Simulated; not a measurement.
# The stack of 2H-WSSe under Hf2CS2 MXene, shifted by two thirds of the diagonal between two gates, part 3 of 3

Aim: screening and gap of the neutral stack of 2H-WSSe under Hf2CS2 MXene, shifted by two thirds of the diagonal between oppositely charged gates.

Plane-wave DFT, PBE-D3(BJ), built-in PAW.

So far. Step 7 (Gated layer, displacement field 3.62 V/nm): There is no gap.

## 8. Gated layer, displacement field -1.81 V/nm

input.yaml reads:

```yaml
crystal:
  lattice:
    - [3.3379532964, 0.0, 0.0]
    - [-1.6689766482, 2.8907523513, 0.0]
    - [0.0, 0.0, 54.686190721]
  atoms:
    - { symbol: Se, position: [0.3333333333, 0.6666666667, 0.3913236544] }
    - { symbol: W, position: [0.0, 0.0, 0.4220080257] }
    - { symbol: S, position: [0.3333333333, 0.6666666667, 0.4493016707] }
    - { symbol: S, position: [0.0, 0.0, 0.5019865791] }
    - { symbol: Hf, position: [0.3333333333, 0.6666666667, 0.5312041632] }
    - { symbol: C, position: [0.6666666667, 0.3333333333, 0.5552582215] }
    - { symbol: Hf, position: [0.0, 0.0, 0.579516735] }
    - { symbol: S, position: [0.3333333333, 0.6666666667, 0.6086763456] }
  periodic: [true, true, false]
  symmetry: { detect: true }
kpoints:
  mp_grid: { grid: [24, 24, 1] }
  band_path:
    path: [[0, 0, 0], [0.5, 0, 0], [0.33333333, 0.33333333, 0], [0, 0, 0]]
    npoints: 16
hamiltonian:
  xc: pbe
  dispersion: d3bj
scf:
  occupations: { method: fermi_dirac, width: 0.02585 }
  convergence: { dr2_threshold: 1.0e-10 }
output:
  forces: true
  eigenvalues: true
  dos: { projected: true, e_range: [-3, 3], de: 0.01 }
  write_potential: true
  write_density: true
  volumetric_format: npy
  elf: true
external_charges:
  - { charge: 0, barrier: 10, axis: 3, height: 36.286, sigma: 0.25 }
  - { charge: 0.009649, axis: 3, height: 37.786, sigma: 0.42 }
  - { charge: 0, barrier: 10, axis: 3, height: 18.4, sigma: 0.25 }
  - { charge: -0.009649, axis: 3, height: 16.9, sigma: 0.42 }
```

The run is started by

```console
dft run input.yaml --threads 4 --pin off --max-ram 6144MiB --backend cpu --events-out ev --progress --plain --runs-dir out
```

Numbers of over 12 decimals in the logs are rounded to 6 here.

The log of the run:

```text
[...]
Crystal: 8 atoms, lattice volume = 527.678 Å³
Basis set: ecut = 420 eV, 10443 PW (Γ), exchange–correlation on 48×48×750 points (8 copies of the dense FFT grid, shifted against one another)
Bands: 63, of which v1, the nominal top of the filled ones, is band 52 counted from 1 (51 counted from 0)
Symmetry: 6 space group operations
[...]
k-points: 61 of 576 (time reversal used)
[...]
--- Band table (eV; the first three rows and the last of 61) ---
  k-point 0: bands = [... 48 lower, -6.2140, -5.1803, -4.7318, -4.7318, -3.5751, -3.5751, -3.5550, -3.0384, ... 7 higher]
  k-point 1: bands = [... 48 lower, -6.0634, -5.2122, -4.9722, -4.8496, -3.6246, -3.4641, -3.4272, -3.0755, ... 7 higher]
  k-point 2: bands = [... 48 lower, -5.9564, -5.5159, -5.2980, -5.1032, -3.7887, -3.2318, -3.2246, -3.1895, ... 7 higher]
  k-point 60: bands = [... 48 lower, -7.6254, -7.5956, -7.4887, -5.8176, -4.4464, -2.6493, -2.2651, -2.2609, ... 7 higher]
[key lines of the parts left out:]
SCF converged after 19 iterations
Free energy (F): -50264.363585 eV
Fermi energy:    -5.342645 eV
```

The job ended after 3.1 min (4 threads of Arm Neoverse V1, shared host; peak memory 2.2 GiB).

The density of states has structure finer than the step of the table below, so its rows give means over 0.2 eV, whole bins alone (the curve runs from -3 to 1.99 eV). Peaks (eV: height): -2.73: 13.6, -2.65: 16.6, -2.56: 13.9, -2.43: 11.0, -2.32: 12.2, -2.22: 13.2, -1.08: 12.7.

Table of density of states by energy, zero at the Fermi level; means over each step:

```tsv
energy (eV)	density of states (states/eV a cell)
-2.8	6.97
-2.6	10.3
-2.4	9.17
-2.2	9.14
-2.0	8.24
-1.8	5.57
-1.6	6.22
-1.4	6.53
-1.2	4.98
-1.0	6.80
-0.8	4.05
-0.6	3.30
-0.4	1.13
-0.2	1.18
0.0	1.24
0.2	1.03
0.4	0.953
0.6	0.889
0.8	0.904
1.0	1.25
1.2	1.56
1.4	1.83
1.6	3.72
1.8	6.66
```

There is no gap.

## 9. The series together

This step: plane-wave DFT, PBE-D3(BJ), built-in PAW; response to a displacement field between two gates.

The potential behind each gate is read from every run and counted from the uncharged case.

Numbers from this step:

```yaml
electrostatic_distance_between_the_gates: 7.330 Å
geometric_distance_between_the_gates: 20.89 Å
```

Electron's potential behind the upper gate less behind the lower, less the value without field. Table of step of the electron's potential energy between the gates by displacement field D/eps0:

```tsv
displacement field D/eps0 (V/nm)	step of the electron's potential energy between the gates (eV)
-1.81	-1.33
0.00	0
0.90	0.663
1.81	1.33
2.71	1.99
3.62	2.65
```

By hand: 3.62 V/nm over the 20.89 Å between the sheets would give 7.56 V in vacuum; the run has 2.65 V, as over 7.33 Å.

## 10. The same run with other settings

This step: plane-wave DFT, PBE-D3(BJ), built-in PAW.

An input spoilt on purpose, to show how the run answers: it repeats the earlier run at 0.905 V/nm with basis.ecutwfc to 30 meV, and scf.max_iter set to 80.

input.yaml: that of step 8 with these lines changed.

```diff
@@ -27,2 +27,3 @@
   convergence: { dr2_threshold: 1.0e-10 }
+  max_iter: 80
 output:
@@ -30,3 +31,2 @@
   eigenvalues: true
-  dos: { projected: true, e_range: [-3, 3], de: 0.01 }
   write_potential: true
@@ -34,7 +34,8 @@
   volumetric_format: npy
-  elf: true
 external_charges:
   - { charge: 0, barrier: 10, axis: 3, height: 36.286, sigma: 0.25 }
-  - { charge: 0.009649, axis: 3, height: 37.786, sigma: 0.42 }
+  - { charge: -0.004825, axis: 3, height: 37.786, sigma: 0.42 }
   - { charge: 0, barrier: 10, axis: 3, height: 18.4, sigma: 0.25 }
-  - { charge: -0.009649, axis: 3, height: 16.9, sigma: 0.42 }
+  - { charge: 0.004825, axis: 3, height: 16.9, sigma: 0.42 }
+basis:
+  ecutwfc: "30 meV"
```

The log of the run:

```text
Error: external_charges (a charge that the atoms' files do not serve) (external_charges[1] has a sigma of 0.42 Å, but in a crystal with Se on a PAW file the density's cutoff holds one of 1.761 Å or more; widen its sigma, or, if the radial mesh of every PAW sphere that the charge reaches resolves it, raise basis.ecutwfc or basis.ecutrho_ratio) — an external charge that reaches too far into the augmentation sphere of a [...]
```

Run time: 0.08 s. Hardware: 4 threads; peak memory 0.099 GiB.

The program refused the input before any cycle.

The program's message: “Error: external_charges (a charge that the atoms' files do not serve) (external_charges[1] has a sigma of 0.42 Å, but in a crystal with Se on a PAW file the density's cutoff holds one of 1.761 Å or mo …”

The fault put into the input: a cutoff in the wrong unit.

## 11. The same run with other settings

Another changed input: it repeats the earlier run at 0.905 V/nm with scf.occupations.width from 0.02585 removed and scf.occupations.method from fermi_dirac to tetrahedron.

input.yaml: that of step 10 with these lines changed.

```diff
@@ -25,5 +25,4 @@
 scf:
-  occupations: { method: fermi_dirac, width: 0.02585 }
+  occupations: { method: tetrahedron }
   convergence: { dr2_threshold: 1.0e-10 }
-  max_iter: 80
 output:
@@ -39,3 +38 @@
   - { charge: 0.004825, axis: 3, height: 16.9, sigma: 0.42 }
-basis:
-  ecutwfc: "30 meV"
```

The log of the run:

```text
Warning: output.forces, output.stress, relax.cell or npt_langevin: where a Kohn–Sham band that disperses or a degenerate level is filled in part under the method tetrahedron, the forces or the stress that this run publishes need not agree with its energy (scf.occupations.method in the input reference, under Limitations); prefer a smearing scheme for the forces or the stress
[...]
Crystal: 8 atoms, lattice volume = 527.678 Å³
Basis set: ecut = 420 eV, 10443 PW (Γ), exchange–correlation on 48×48×750 points (8 copies of the dense FFT grid, shifted against one another)
Bands: 63, of which v1, the nominal top of the filled ones, is band 52 counted from 1 (51 counted from 0)
Symmetry: 6 space group operations
[...]
k-points: 61 of 576 (time reversal used)
[...]
SCF iter   1: F=—  HF=-50268.351165 eV  |F-HF|=—  |Δ(HF+E_count)|=         —  Δρ=4.15e-2  dr2=5.82e1  ethr=3.10e-3  ⟨swp⟩=12.6  Hψ=26350  notcnv=0  defer=16
[...]
SCF iter  31: F=-50264.346790 eV  HF=-50264.346790 eV  |F-HF|=8.37e-10  |Δ(HF+E_count)|=   6.68e-9  Δρ=4.83e-8  dr2=4.01e-11  ethr=1.00e-12  ⟨swp⟩=24.5  Hψ=39733  notcnv=0
SCF 1 converged in 31 iterations: F = -50264.346790 eV  dr2 = 4.01e-11
[...]
SCF converged after 31 iterations
Stability not checked: this state was not tested for a lower state beside it, because cold or Methfessel-Paxton smearing, or corrected tetrahedra, fill the levels in a way that the test cannot read (fill_not_monotonic; see scf.lower_state_search)
Free energy (F): -50264.346790 eV
[...]
Internal energy: -50264.346790 eV  (E = F + TS)
E sigma→0 (E₀):  -50264.346790 eV
Fermi energy:    -5.325450 eV
[...]
--- Forces (eV/Å), atoms and charges each counted from 1 ---
  atom   1  Se     0.00000000     0.00000000     0.03277538
  atom   2  W      0.00000000    -0.00000000    -0.02320003
  atom   3  S      0.00000000     0.00000000     0.01488752
  atom   4  S      0.00000000    -0.00000000     0.00727700
  atom   5  Hf     0.00000000     0.00000000    -0.01703257
  atom   6  C      0.00000000    -0.00000000    -0.00022888
  atom   7  Hf     0.00000000    -0.00000000     0.02111098
  atom   8  S      0.00000000     0.00000000    -0.02090079
  external charge   1     0.00000000     0.00000000     0.01614399
  external charge   2     0.00000000     0.00000000    -0.00021846
  external charge   3     0.00000000     0.00000000    -0.03083068
  external charge   4     0.00000000     0.00000000     0.00021793
  max |Σ_I F_I| component, the external charges' with the atoms': 1.39e-6 eV/Å
--- Band table (eV; the first three rows and the last of 61) ---
  k-point 0: bands = [... 48 lower, -6.2135, -5.2015, -4.7211, -4.7211, -3.5710, -3.5710, -3.5437, -3.0786, ... 7 higher]
  k-point 1: bands = [... 48 lower, -6.0605, -5.2326, -4.9618, -4.8394, -3.6177, -3.4595, -3.4184, -3.1191, ... 7 higher]
  k-point 2: bands = [... 48 lower, -5.9547, -5.5101, -5.3124, -5.0935, -3.7819, -3.2559, -3.2271, -3.2083, ... 7 higher]
  k-point 60: bands = [... 48 lower, -7.6074, -7.5975, -7.4868, -5.8610, -4.4841, -2.6817, -2.2738, -2.2712, ... 7 higher]
```

Wall time 3.3 min (4 threads); peak memory 1.9 GiB; 13 min of CPU time.

This step gave:

```yaml
potential_beyond_the_upper_barrier_and_gate_less_the_barrier_from_the_fermi_level: 6.373 eV
```

Electronic bands along the path, in eV, zero at the Fermi level:

```tsv
point	band 49	band 50	band 51	band 52	band 53	band 54	band 55	band 56
Γ	-0.89	0.12	0.60	0.60	1.75	1.75	1.78	2.25
halfway	-1.29	-1.11	-0.91	-0.54	0.40	1.71	1.88	2.52
M	-1.50	-1.41	-1.18	-0.51	-0.42	1.79	2.17	2.67
halfway	-2.17	-2.05	-1.53	-0.87	1.06	1.48	2.50	3.14
K	-2.28	-2.27	-2.16	-0.54	0.84	2.64	3.05	3.05
halfway	-1.70	-1.45	-1.17	-1.02	1.38	1.61	1.78	1.95
Γ	-0.89	0.12	0.60	0.60	1.75	1.75	1.78	2.25
```

```tsv
quantity	this run	earlier run	difference
potential beyond the upper barrier and gate, less the barrier, from the Fermi level (eV)	6.373	6.391	-0.018
```

It moves by -0.0176 eV.

Of the bands kept, 4 cross the Fermi level on this path.

## 12. What came out

| Quantity | Value |
| --- | --- |
| gap with uncharged gates | none |
| electrostatic distance between the gates | 7.33 Å |
| geometric distance between the gates | 20.9 Å |
| gap at 3.62 V/nm | none |

What this shows: The stack has no gap, with or without a field of 3.6 V/nm. The layers screen the field: the voltage is that of a vacuum gap 13.6 Å narrower than the real distance. The gates are charged sheets behind model barriers, not atoms. Gaps are the smaller of those on the path and on the mesh; band edges between these points would make them smaller still. The main runs have no spin polarisation; a magnetic state could lie lower and would change these results. Spin-orbit coupling is left out, which matters for the bands of elements this heavy. The MXene's terminations sit over the metal atoms of its far layer; the site over carbon or nitrogen, which some compounds prefer, was not run.

[Logs are printed without paths, hosts, clocks, repeated set-up lines and the standing remarks that a program may print on its own settings, such as how far it seeks lower states.]

[Hosts, paths, dates, database ids (printed as entryN), source tags and the programs' standing remarks are cut or masked in the printed files.]

[Maps of the electrostatic potential energy from the program leave out the sawtooth potential of an applied field or a dipole correction, so their vacuum need not be flat; planar profiles and work functions include it.]

[The density of states shown here was stored with 400 of the rows of the run's finer table, so its peaks can read low, often by over a quarter, or be missed, and its means over a window can be off by a tenth or more.]
